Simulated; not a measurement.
Records of electronic-structure calculations.

## The perfect W wire along [110], 33 atoms a period

The cell holds 33 atoms: 33 W. Cell: a = 19.480 Å, b = 15.766 Å, c = 4.390 Å, α = 90.0°, β = 90.0°, γ = 90.0°. Vacuum lies along a and b. The structure's axis is c.

| Item | Value |
| --- | --- |
| method | DFT PBE, plane waves, PAW; relaxation of a wire's period; PAW set soft_1 (and 1 further level or step) |
| program | unnamed code |
| settings of one run | cutoff 420 eV, 1×1×18 k-mesh, Fermi-Dirac occupations, smearing width 0.05 eV, PAW set soft 1 |
| cost | 2 runs, 15 min in all on 4 threads of Intel Xeon Platinum 8375C at 2.90GHz (Ice Lake), shared host (the runs of this entry) |
| notes | Values taken over the cell’s volume include its vacuum. Spin-orbit coupling is left out. Spin-orbit coupling is left out, which matters for the bands of heavy atoms. |
| cell length, PBE | 4.390 Å |
| ballistic conductance by band crossings, a lower bound, PBE | 6 G₀ |

Under PBE the cell's length is 4.39 Å, and the bands cross the Fermi level 6 times between Γ and Z, which gives a perfect wire at least 6 G₀ (opposite crossings within one step of the path cancel in such a count). No spin was allowed, though thin wires with open d shells can turn magnetic.

[Hosts, paths, dates, database ids (printed as entryN), source tags and the programs' standing remarks are cut or masked in the printed files.]
